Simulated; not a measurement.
**What do other settings change for random alloy of the diamond Si-Ge line, x = 0.125 (64 atoms)?**

The cell holds 64 atoms: 56 Si and 8 Ge. Its edges and angles: a = 11.011 Å, b = 11.011 Å, c = 11.011 Å, α = 90.0°, β = 90.0°, γ = 90.0°. It derives from Si (diamond Si-Ge) and Ge, repeated 2×2×2. Diamond Si-Ge: 64 atoms, 8 of 64 Si sites given to Ge at random, cell and internal coordinates interpolated linearly between the end members (Vegard's rule); not relaxed, displaced by a Gaussian of 0.02 Å. Lattice constants are starting values near those of PBE.

Geometry: as built.

Reference run: Kohn-Sham DFT, PBE, PAW (set soft_2), plane waves, cutoff 420 eV, Γ point, fixed occupations.

* r.m.s. force component: 0.3497 eV/Å
* pressure: 0.5813 GPa
* gap (highest filled to lowest empty level): 0.6231 eV
* SCF cycles: 8
* time: 15 s on 4 threads of Arm Neoverse V1, shared host

**Question.** The same geometry is run again with each of these changes. How far do the results move, and how long does each run take?
- cutoff 250 eV
- k-mesh 2×2×2
- functional BLYP
- cutoff 200 eV
- support functions medium
- JTH PAW set (1080 eV)
- r2SCAN+rVV10 (500 eV)
- spin polarised

Differences are against the plane-wave reference (Kohn-Sham DFT, PBE, PAW (set soft_2), plane waves), whose r.m.s. force component is 0.350 eV/Å. Energies are set beside the reference only for runs with its functional, potentials and electron count. The program adds a Pulay correction for the finite basis to its stress, so pressure follows the cutoff otherwise than in a code without one. Times are for 4 threads of Arm Neoverse V1, shared host. The reference's time includes ELF and grids, which some other runs skip.

| run | Δ force, r.m.s. (meV/Å) | share of r.m.s. force (%) | Δ energy (meV/atom) | Δ pressure (GPa) | Δ gap (eV) | cycles | time | host memory (GiB) |
| --- | --- | --- | --- | --- | --- | --- | --- | --- |
| reference | - | - | - | - | - | 8 | 15 s | 1.2 |
| cutoff 250 eV | 6.74 | 1.93 | 203 | 0.238 | -0.0227 | 9 | 6.5 s | 0.75 |
| k-mesh 2×2×2 | 9.89 | 2.83 | -104 | -0.662 | -0.0537 | 7 | 2 min | 6.6 |
| functional BLYP | 17.0 | 4.87 | - | 2.82 | 0.205 | 8 | 13 s | 1.2 |
| cutoff 200 eV | 56.0 | 16.0 | 1164 | 0.964 | -0.0266 | 9 | 5.6 s | 0.64 |
| support functions medium | 0.182 | 0.052 | -0.425 | 0.0012 | -2.0e-4 | 10 | 94 s | 2.1 |
| JTH PAW set (1080 eV) | 3.41 | 0.974 | - | -0.081 | 0.0131 | 10 | 68 s | 5.9 |
| r2SCAN+rVV10 (500 eV) | 26.1 | 7.48 | - | -2.10 | 0.152 | 8 | 1.8 min | 4.0 |
| spin polarised § | 0.003 | 8.0e-4 | 0 | 0 | 0 | 10 | 15 s | 1.5 |

§ No starting moments were typed, so this run doesn't test for magnetism.

Among the changes of functional, dispersion, potentials or spin set against this reference that can be judged, r2SCAN+rVV10 (500 eV) moves the forces most, by 26 meV/Å r.m.s. (7.5 %). Left aside, for changing more than the model or being in doubt: spin polarised (0.003 meV/Å). Among numerical settings the force difference runs from 0.18 meV/Å (support functions medium) to 56 meV/Å (cutoff 200 eV). The tighter setting k-mesh 2×2×2 moves forces by 2.8 %, so the reference isn't converged in that respect. At 64 atoms the run with support functions medium takes roughly 6.1 times the time of plane waves (whose run also made extra analyses, so the like-for-like ratio is larger), in 10 SCF cycles against 8. Differences between support functions and plane waves include what basis error the plane-wave run still has. 

[Hosts, paths, dates, database ids (printed as entryN), source tags and the programs' standing remarks are cut or masked in the printed files.]
